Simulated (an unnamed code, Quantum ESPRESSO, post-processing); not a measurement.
# 1T-CaBr2, layer by layer, part 3 of 7

Aim: screening, gap and ionisation potential of 1T-CaBr2 against the number of layers.

Quantum ESPRESSO 7.5; plane-wave DFT, RPBE, GBRV ultrasoft pseudopotentials made under PBE; geometry by the unnamed code with PAW datasets.

So far. Step 3 (Self-consistent run, 1 layer: no field): The run needed 10 iterations to bring the estimated error under 1e-09 Ry; the largest force on any atom, held or free, is 0.17 eV/Å.

## (6) Electrostatic potential, 1 layer

File n1.f1.pot.in:

```
&inputpp
  prefix = 'n1.f1'
  outdir = './out'
  filplot = 'n1.f1.pot.dat'
  plot_num = 11
/
```

Started as:

```sh
OMP_NUM_THREADS=1 mpirun -n 4 pp.x -in n1.f1.pot.in > n1.f1.pot.out
```

This step gave:

| Property | Result |
| --- | --- |
| slope of the potential above | 0.1000 eV/Å |
| upper vacuum line continued to the top atoms, over the valence top | 7.504 eV |
| slope of the potential below | 0.09999 eV/Å |
| lower vacuum line continued to the bottom atoms, over the valence top | 7.612 eV |

The slope in the vacuum is 0.100 eV/Å for an applied 0.10 V/Å, as it should be.

## (7) Band structure, 1 layer: no field

The density is frozen and the levels are solved along a path.

File n1.f0.bands.in:

```
&control
  prefix = 'n1.f0.bands'
  outdir = './out'
  pseudo_dir = './pseudo'
  calculation = 'bands'
  tefield = .true.
  dipfield = .true.
/
&system
  ibrav = 0
  nat = 3
  ntyp = 2
  ecutwfc = 40
  ecutrho = 200
  input_dft = 'rpbe'
  occupations = 'smearing'
  smearing = 'fd'
  degauss = 0.004
  edir = 3
  emaxpos = 0.97
  eopreg = 0.04
  eamp = 0.0
  nbnd = 16
/
&electrons
  conv_thr = 1e-07
  mixing_beta = 0.4
  electron_maxstep = 120
  mixing_mode = 'local-TF'
/
ATOMIC_SPECIES
  Br  79.9040  br_pbe_v1.4.uspp.F.UPF
  Ca  40.0780  ca_pbe_v1.uspp.F.UPF
CELL_PARAMETERS angstrom
  4.27691346818761 0.00000000000000 -0.00000000000000
  -2.13845673409380 3.70391571323828 0.00000000000000
  -0.00000000000000 0.00000000000000 20.02392504320000
ATOMIC_POSITIONS crystal
  Br  0.666666666667 0.333333333333 0.421853324268
  Ca  0.000000000000 0.000000000000 0.500000008842
  Br  0.333333333333 0.666666666667 0.578146666889
K_POINTS crystal_b
4
  0.0000000000 0.0000000000 0.0000000000 12
  0.5000000000 0.0000000000 0.0000000000 12
  0.3333333333 0.3333333333 0.0000000000 12
  0.0000000000 0.0000000000 0.0000000000 1
```

Started as:

```sh
cp -r out/n1.f0.save out/n1.f0.bands.save
cp out/n1.f0.xml out/n1.f0.bands.xml
OMP_NUM_THREADS=1 mpirun -n 4 pw.x -nk 4 -in n1.f0.bands.in > n1.f0.bands.out
```

What it wrote:

```text
[banner, memory and clock lines left out]
Program PWSCF v.7.5 starts

          URL

     Presently no symmetry can be used with electric field

     IMPORTANT: XC functional enforced from input :
     Exchange-correlation= RPBE
                           (   1   4  44   4   0   0   0)
     Any further DFT definition will be discarded
     Please, verify this is what you really want

     Atomic positions and unit cell read from directory:
     ./out/n1.f0.bands.save/

     G-vector sticks info

     bravais-lattice index     =            0
     lattice parameter (alat)  =       8.0822  a.u.
     unit-cell volume          =    2140.6091 (a.u.)^3
     number of atoms/cell      =            3
     number of atomic types    =            2
     number of electrons       =        24.00
     number of Kohn-Sham states=           16
     kinetic-energy cutoff     =      40.0000  Ry
     charge density cutoff     =     200.0000  Ry
     Exchange-correlation= RPBE
                           (   1   4  44   4   0   0   0)

     celldm(1)=   8.082195  celldm(2)=   0.000000  celldm(3)=   0.000000
     celldm(4)=   0.000000  celldm(5)=   0.000000  celldm(6)=   0.000000

     crystal axes: (cart. coord. in units of alat)
               a(1) = (   1.000000   0.000000  -0.000000 )
               a(2) = (  -0.500000   0.866025   0.000000 )
               a(3) = (  -0.000000   0.000000   4.681863 )

     reciprocal axes: (cart. coord. in units 2 pi/alat)
               b(1) = (  1.000000  0.577350  0.000000 )
               b(2) = ( -0.000000  1.154701 -0.000000 )
               b(3) = (  0.000000  0.000000  0.213590 )

     PseudoPot. # 1 for Br read from file:
     ./pseudo/br_pbe_v1.4.uspp.F.UPF
     Pseudo is Ultrasoft + core correction, Zval =  7.0
     Generated by new atomic code, or converted to UPF format
     Using radial grid of  879 points,  6 beta functions with:
                l(1) =   0
                l(2) =   0
                l(3) =   1
                l(4) =   1
                l(5) =   2
                l(6) =   2
     Q(r) pseudized with  8 coefficients,  rinner =    1.100   1.100   1.100
                                                       1.100   1.100

     PseudoPot. # 2 for Ca read from file:
     ./pseudo/ca_pbe_v1.uspp.F.UPF
     Pseudo is Ultrasoft + core correction, Zval = 10.0
     Generated by new atomic code, or converted to UPF format
     Using radial grid of  845 points,  6 beta functions with:
                l(1) =   0
                l(2) =   0
                l(3) =   1
                l(4) =   1
                l(5) =   2
                l(6) =   2
     Q(r) pseudized with  8 coefficients,  rinner =    1.500   1.500   1.500
                                                       1.500   1.500

     atomic species   valence    mass     pseudopotential
     Br                7.00    79.90400     Br( 1.00)
     Ca               10.00    40.07800     Ca( 1.00)

     No symmetry found

   Cartesian axes

     site n.     atom                  positions (alat units)
         1        Br     tau(   1) = (   0.5000000   0.2886751   1.9750597  )
         2        Ca     tau(   2) = (   0.0000000   0.0000000   2.3409318  )
         3        Br     tau(   3) = (  -0.0000000   0.5773503   2.7068038  )

     number of k points=    37  Fermi-Dirac smearing, width (Ry)=  0.0040
                       cart. coord. in units 2pi/alat
        k(    1) = (   0.0000000   0.0000000   0.0000000), wk =   0.0540541
        k(    2) = (   0.0416667   0.0240563   0.0000000), wk =   0.0540541
        k(    3) = (   0.0833333   0.0481125   0.0000000), wk =   0.0540541
        k(    4) = (   0.1250000   0.0721688   0.0000000), wk =   0.0540541
        k(    5) = (   0.1666667   0.0962250   0.0000000), wk =   0.0540541
        k(    6) = (   0.2083333   0.1202813   0.0000000), wk =   0.0540541
        k(    7) = (   0.2500000   0.1443376   0.0000000), wk =   0.0540541
        k(    8) = (   0.2916667   0.1683938   0.0000000), wk =   0.0540541
        k(    9) = (   0.3333333   0.1924501   0.0000000), wk =   0.0540541
        k(   10) = (   0.3750000   0.2165064   0.0000000), wk =   0.0540541
        k(   11) = (   0.4166667   0.2405626   0.0000000), wk =   0.0540541
        k(   12) = (   0.4583333   0.2646189   0.0000000), wk =   0.0540541
        k(   13) = (   0.5000000   0.2886751   0.0000000), wk =   0.0540541
        k(   14) = (   0.4861111   0.3127314   0.0000000), wk =   0.0540541
        k(   15) = (   0.4722222   0.3367877   0.0000000), wk =   0.0540541
        k(   16) = (   0.4583333   0.3608439   0.0000000), wk =   0.0540541
        k(   17) = (   0.4444444   0.3849002   0.0000000), wk =   0.0540541
        k(   18) = (   0.4305556   0.4089564   0.0000000), wk =   0.0540541
        k(   19) = (   0.4166667   0.4330127   0.0000000), wk =   0.0540541
        k(   20) = (   0.4027778   0.4570690   0.0000000), wk =   0.0540541
        k(   21) = (   0.3888889   0.4811252   0.0000000), wk =   0.0540541
        k(   22) = (   0.3750000   0.5051815   0.0000000), wk =   0.0540541
        k(   23) = (   0.3611111   0.5292377   0.0000000), wk =   0.0540541
        k(   24) = (   0.3472222   0.5532940   0.0000000), wk =   0.0540541
        k(   25) = (   0.3333333   0.5773503   0.0000000), wk =   0.0540541
        k(   26) = (   0.3055556   0.5292377   0.0000000), wk =   0.0540541
        k(   27) = (   0.2777778   0.4811252   0.0000000), wk =   0.0540541
        k(   28) = (   0.2500000   0.4330127   0.0000000), wk =   0.0540541
        k(   29) = (   0.2222222   0.3849002   0.0000000), wk =   0.0540541
        k(   30) = (   0.1944444   0.3367877   0.0000000), wk =   0.0540541
        k(   31) = (   0.1666667   0.2886751   0.0000000), wk =   0.0540541
        k(   32) = (   0.1388889   0.2405626   0.0000000), wk =   0.0540541
        k(   33) = (   0.1111111   0.1924501   0.0000000), wk =   0.0540541
        k(   34) = (   0.0833333   0.1443376   0.0000000), wk =   0.0540541
        k(   35) = (   0.0555556   0.0962250   0.0000000), wk =   0.0540541
        k(   36) = (   0.0277778   0.0481125   0.0000000), wk =   0.0540541
        k(   37) = (   0.0000000   0.0000000   0.0000000), wk =   0.0540541

     Dense  grid:   102363 G-vectors     FFT dimensions: (  40,  40, 180)

     Smooth grid:    73113 G-vectors     FFT dimensions: (  36,  36, 160)

     The potential is recalculated from file :
     ./out/n1.f0.bands.save/charge-density

     negative rho (up, down):  4.828E-05 0.000E+00

     Adding external electric field

     Computed dipole along edir(3) :
        Dipole               -0.0000 Ry au,         -0.0000 Debye
        Dipole field         -0.0000 Ry au,

[...]
k = 0.0417 0.0241 0.0000 (  9115 PWs)   bands (ev):

   -43.5093 -24.5227 -24.4629 -24.4619 -17.3253 -17.0159  -6.1936  -5.3365
    -5.3086  -4.7165  -4.6570  -4.6325   0.8898   1.1831   1.2135   1.5986

          k = 0.0833 0.0481 0.0000 (  9100 PWs)   bands (ev):

   -43.5091 -24.5215 -24.4667 -24.4625 -17.3119 -17.0168  -6.1731  -5.4076
    -5.3077  -4.7508  -4.6799  -4.6581   1.0010   1.1704   1.2648   1.6086

          k = 0.1250 0.0722 0.0000 (  9110 PWs)   bands (ev):

   -43.5088 -24.5197 -24.4727 -24.4636 -17.2905 -17.0183  -6.1424  -5.5015
    -5.3060  -4.8877  -4.6985  -4.6440   1.0220   1.3022   1.3456   1.6261

          k = 0.1667 0.0962 0.0000 (  9112 PWs)   bands (ev):

   -43.5085 -24.5173 -24.4804 -24.4649 -17.2627 -17.0203  -6.1074  -5.6034
    -5.3033  -5.0441  -4.7503  -4.6230   0.9624   1.4496   1.5334   1.6531

          k = 0.2083 0.1203 0.0000 (  9112 PWs)   bands (ev):

   -43.5081 -24.5147 -24.4893 -24.4665 -17.2301 -17.0224  -6.0793  -5.7049
    -5.2995  -5.1918  -4.8098  -4.6239   0.8887   1.5689   1.6781   1.7260

          k = 0.2500 0.1443 0.0000 (  9114 PWs)   bands (ev):

   -43.5077 -24.5123 -24.4982 -24.4682 -17.1951 -17.0245  -6.0767  -5.7987
    -5.3010  -5.2942  -4.8734  -4.6481   0.8116   1.6949   1.7368   1.8393

          k = 0.2917 0.1684 0.0000 (  9146 PWs)   bands (ev):

   -43.5072 -24.5131 -24.5040 -24.4699 -17.1603 -17.0263  -6.1208  -5.8720
    -5.3509  -5.2867  -4.9375  -4.6935   0.7366   1.7998   1.8189   1.9745

          k = 0.3333 0.1925 0.0000 (  9136 PWs)   bands (ev):

   -43.5068 -24.5198 -24.5034 -24.4715 -17.1284 -17.0272  -6.2067  -5.9200
    -5.3436  -5.2765  -4.9991  -4.7555   0.6686   1.8652   1.9329   2.1412

          k = 0.3750 0.2165 0.0000 (  9158 PWs)   bands (ev):

   -43.5065 -24.5269 -24.5014 -24.4729 -17.1022 -17.0265  -6.3025  -5.9519
    -5.2978  -5.2626  -5.0562  -4.8288   0.6118   1.9280   2.0299   2.3258

          k = 0.4167 0.2406 0.0000 (  9168 PWs)   bands (ev):

   -43.5062 -24.5326 -24.4997 -24.4739 -17.0840 -17.0240  -6.3831  -5.9732
    -5.2444  -5.2312  -5.1070  -4.9086   0.5691   1.9810   2.1037   2.5035

          k = 0.4583 0.2646 0.0000 (  9176 PWs)   bands (ev):

   -43.5061 -24.5362 -24.4986 -24.4746 -17.0742 -17.0207  -6.4355  -5.9855
    -5.2213  -5.1548  -5.1503  -4.9910   0.5427   2.0165   2.1500   2.6385

          k = 0.5000 0.2887 0.0000 (  9166 PWs)   bands (ev):

   -43.5060 -24.5374 -24.4982 -24.4748 -17.0713 -17.0192  -6.4535  -5.9895
    -5.2005  -5.1781  -5.0797  -5.0678   0.5337   2.0289   2.1658   2.6903

          k = 0.4861 0.3127 0.0000 (  9148 PWs)   bands (ev):

   -43.5060 -24.5372 -24.4981 -24.4752 -17.0707 -17.0193  -6.4498  -5.9885
    -5.2029  -5.1923  -5.0744  -5.0682   0.5452   2.0247   2.1523   2.6799

          k = 0.4722 0.3368 0.0000 (  9152 PWs)   bands (ev):

   -43.5060 -24.5365 -24.4981 -24.4763 -17.0689 -17.0196  -6.4385  -5.9857
    -5.2293  -5.2099  -5.0694  -5.0640   0.5791   2.0123   2.1168   2.6455

          k = 0.4583 0.3608 0.0000 (  9148 PWs)   bands (ev):

   -43.5060 -24.5354 -24.4980 -24.4781 -17.0661 -17.0201  -6.4200  -5.9811
    -5.2819  -5.2206  -5.0717  -5.0541   0.6337   1.9911   2.0696   2.6130

          k = 0.4444 0.3849 0.0000 (  9148 PWs)   bands (ev):

   -43.5059 -24.5338 -24.4978 -24.4806 -17.0624 -17.0207  -6.3944  -5.9751
    -5.3466  -5.2337  -5.0754  -5.0464   0.7064   1.9612   2.0192   2.5836

          k = 0.4306 0.4090 0.0000 (  9146 PWs)   bands (ev):

   -43.5059 -24.5319 -24.4976 -24.4836 -17.0579 -17.0215  -6.3621  -5.9680
    -5.4205  -5.2482  -5.0803  -5.0411   0.7941   1.9230   1.9705   2.5575

          k = 0.4167 0.4330 0.0000 (  9146 PWs)   bands (ev):

   -43.5058 -24.5297 -24.4974 -24.4871 -17.0529 -17.0225  -6.3237  -5.9603
    -5.5010  -5.2629  -5.0860  -5.0379   0.8935   1.8776   1.9249   2.5358

          k = 0.4028 0.4571 0.0000 (  9168 PWs)   bands (ev):

   -43.5058 -24.5271 -24.4972 -24.4909 -17.0477 -17.0235  -6.2798  -5.9524
    -5.5853  -5.2770  -5.0916  -5.0371   1.0012   1.8264   1.8817   2.5208

          k = 0.3889 0.4811 0.0000 (  9156 PWs)   bands (ev):

   -43.5057 -24.5242 -24.4970 -24.4950 -17.0425 -17.0246  -6.2311  -5.9450
    -5.6705  -5.2897  -5.0958  -5.0387   1.1140   1.7717   1.8391   2.5147

          k = 0.3750 0.5052 0.0000 (  9164 PWs)   bands (ev):

   -43.5057 -24.5211 -24.4992 -24.4969 -17.0377 -17.0257  -6.1789  -5.9386
    -5.7535  -5.3005  -5.0975  -5.0430   1.2283   1.7162   1.7953   2.5190

          k = 0.3611 0.5292 0.0000 (  9162 PWs)   bands (ev):

   -43.5056 -24.5178 -24.5033 -24.4967 -17.0337 -17.0268  -6.1249  -5.9335
    -5.8310  -5.3088  -5.0952  -5.0503   1.3393   1.6643   1.7486   2.5344

          k = 0.3472 0.5533 0.0000 (  9142 PWs)   bands (ev):

   -43.5056 -24.5144 -24.5073 -24.4966 -17.0306 -17.0279  -6.0744  -5.9302
    -5.8965  -5.3142  -5.0879  -5.0609   1.4344   1.6276   1.6983   2.5598

          k = 0.3333 0.5774 0.0000 (  9138 PWs)   bands (ev):

   -43.5056 -24.5109 -24.5109 -24.4966 -17.0289 -17.0289  -6.0480  -5.9286
    -5.9286  -5.3161  -5.0750  -5.0750   1.4742   1.6445   1.6445   2.5927

          k = 0.3056 0.5292 0.0000 (  9150 PWs)   bands (ev):

   -43.5056 -24.5169 -24.5042 -24.4966 -17.0306 -17.0305  -6.1111  -5.9297
    -5.8469  -5.3073  -5.1141  -5.0317   1.4167   1.5294   1.8032   2.5257

          k = 0.2778 0.4811 0.0000 (  9144 PWs)   bands (ev):

   -43.5058 -24.5204 -24.5002 -24.4946 -17.0404 -17.0314  -6.1706  -5.9324
    -5.7293  -5.2783  -5.1668  -4.9685   1.3504   1.4118   1.9398   2.4715

          k = 0.2500 0.4330 0.0000 (  9144 PWs)   bands (ev):

   -43.5060 -24.5209 -24.5008 -24.4889 -17.0591 -17.0315  -6.1887  -5.9298
    -5.6186  -5.2287  -5.2281  -4.8926   1.3012   1.3053   2.0181   2.4177

          k = 0.2222 0.3849 0.0000 (  9172 PWs)   bands (ev):

   -43.5064 -24.5182 -24.5028 -24.4831 -17.0865 -17.0307  -6.1672  -5.9146
    -5.5236  -5.2899  -5.1586  -4.8123   1.2061   1.2829   2.0530   2.3302

          k = 0.1944 0.3368 0.0000 (  9160 PWs)   bands (ev):

   -43.5068 -24.5126 -24.5056 -24.4778 -17.1212 -17.0291  -6.1205  -5.8812
    -5.4481  -5.3328  -5.0745  -4.7365   1.1333   1.2791   2.0625   2.1938

          k = 0.1667 0.2887 0.0000 (  9146 PWs)   bands (ev):

   -43.5073 -24.5088 -24.5047 -24.4733 -17.1609 -17.0269  -6.0763  -5.8263
    -5.3854  -5.3371  -4.9821  -4.6738   1.0865   1.2854   2.0210   2.0485

          k = 0.1389 0.2406 0.0000 (  9108 PWs)   bands (ev):

   -43.5078 -24.5122 -24.4952 -24.4696 -17.2025 -17.0243  -6.0637  -5.7493
    -5.3367  -5.2748  -4.8887  -4.6321   1.0665   1.2876   1.8603   1.9293

          k = 0.1111 0.1925 0.0000 (  9126 PWs)   bands (ev):

   -43.5082 -24.5156 -24.4852 -24.4667 -17.2428 -17.0216  -6.0863  -5.6530
    -5.3185  -5.1310  -4.8015  -4.6171   1.0711   1.2651   1.7259   1.7620

          k = 0.0833 0.1443 0.0000 (  9110 PWs)   bands (ev):

   -43.5087 -24.5186 -24.4759 -24.4644 -17.2783 -17.0192  -6.1259  -5.5438
    -5.3105  -4.9553  -4.7273  -4.6305   1.0969   1.1948   1.4958   1.6532

          k = 0.0556 0.0962 0.0000 (  9097 PWs)   bands (ev):

   -43.5090 -24.5210 -24.4683 -24.4629 -17.3061 -17.0172  -6.1645  -5.4341
    -5.3084  -4.7883  -4.6740  -4.6644   1.0562   1.1377   1.3053   1.6151

          k = 0.0278 0.0481 0.0000 (  9121 PWs)   bands (ev):

   -43.5092 -24.5226 -24.4634 -24.4620 -17.3238 -17.0160  -6.1912  -5.3452
    -5.3086  -4.7116  -4.6678  -4.6354   0.9048   1.1784   1.2202   1.5997

          k = 0.0000 0.0000 0.0000 (  9107 PWs)   bands (ev):

   -43.5093 -24.5231 -24.4616 -24.4616 -17.3298 -17.0155  -6.2007  -5.3090
    -5.3090  -4.7324  -4.6237  -4.6237   0.8435   1.1960   1.1960   1.5955

     XML data file, pseudopotentials, collected wavefunctions

Note: The following floating-point exceptions are signalling: IEEE_UNDERFLOW_FLAG
Note: The following floating-point exceptions are signalling: IEEE_UNDERFLOW_FLAG
Note: The following floating-point exceptions are signalling: IEEE_UNDERFLOW_FLAG
Note: The following floating-point exceptions are signalling: IEEE_UNDERFLOW_FLAG
```

Read from the output:

| Quantity | Value |
| --- | --- |
| dipole along the normal | 0 e·Å |
| valence top, on the run's zero | -4.617 eV |
| conduction bottom, on the run's zero | 0.5337 eV |
| gap by band count | 5.151 eV |

Band numbers count within the set of bands kept for display. The electronic bands at the labelled points (eV, zero at the highest filled level of the SCF mesh; v1 is the highest filled band, c1 the lowest empty one):

| point | v4 | v3 | v2 | v1 | c1 | c2 | c3 | c4 |
| --- | --- | --- | --- | --- | --- | --- | --- | --- |
| Γ | -0.69 | -0.11 | 0.00 | 0.00 | 5.47 | 5.82 | 5.82 | 6.22 |
| halfway | -0.68 | -0.67 | -0.25 | -0.03 | 5.43 | 6.32 | 6.36 | 6.46 |
| M | -0.58 | -0.56 | -0.46 | -0.44 | 5.16 | 6.65 | 6.79 | 7.31 |
| halfway | -0.88 | -0.64 | -0.46 | -0.42 | 5.52 | 6.50 | 6.55 | 7.16 |
| K | -1.31 | -0.69 | -0.45 | -0.45 | 6.10 | 6.27 | 6.27 | 7.22 |
| halfway | -0.76 | -0.71 | -0.36 | -0.05 | 5.71 | 5.91 | 6.64 | 6.67 |
| Γ | -0.69 | -0.11 | 0.00 | 0.00 | 5.47 | 5.82 | 5.82 | 6.22 |

Along this path the valence top lies between K and Γ and the conduction bottom at M.

## (8) Polarisability from the dipole between 0 and 0.1 V/A, 1 layer

Numbers from this step:

* change of slope in the vacuum: 0.10000 eV/Å
* polarisability a cell: 5.315 Å³
* sheet polarisability 4πα/A: 4.217 Å

The change of the potential energy, second field less first by z:

z (Å), change of the potential energy, second field less first (eV) and a bar from the least value:
```
      0.0     -0.395 #######
      0.5     -0.740 
      1.0     -0.690 #
      1.5     -0.640 ##
      2.0     -0.590 ###
      2.5     -0.540 ####
      3.0     -0.490 #####
      3.5     -0.440 ######
      4.0     -0.390 #######
      4.5     -0.340 ########
      5.0     -0.290 #########
      5.5     -0.241 ##########
      6.0     -0.191 ############
      6.5     -0.144 #############
      7.0     -0.101 #############
      7.5     -0.068 ##############
      8.0     -0.048 ###############
      8.5     -0.037 ###############
      9.0     -0.029 ###############
      9.5     -0.017 ###############
     10.0      0.000 ################
     10.5      0.016 ################
     11.0      0.028 ################
     11.5      0.037 ################
     12.0      0.047 #################
     12.5      0.066 #################
     13.0      0.099 ##################
     13.5      0.142 ###################
     14.0      0.189 ####################
     14.5      0.239 #####################
     15.0      0.288 ######################
     15.5      0.338 #######################
     16.0      0.388 ########################
     16.5      0.438 #########################
     17.0      0.488 ##########################
     17.5      0.538 ###########################
     18.0      0.588 ############################
     18.5      0.638 #############################
     19.0      0.688 ##############################
     19.5      0.587 ############################
```

[end of part 3 of 7]

[Logs are printed without paths, hosts, clocks, repeated set-up lines and the standing remarks that a program may print on its own settings, such as how far it seeks lower states.]

[Hosts, paths, dates, database ids (printed as entryN), source tags and the programs' standing remarks are cut or masked in the printed files.]

[Maps of the electrostatic potential energy from the unnamed code leave out the sawtooth potential of an applied field or a dipole correction, so their vacuum need not be flat; planar profiles and work functions include it.]
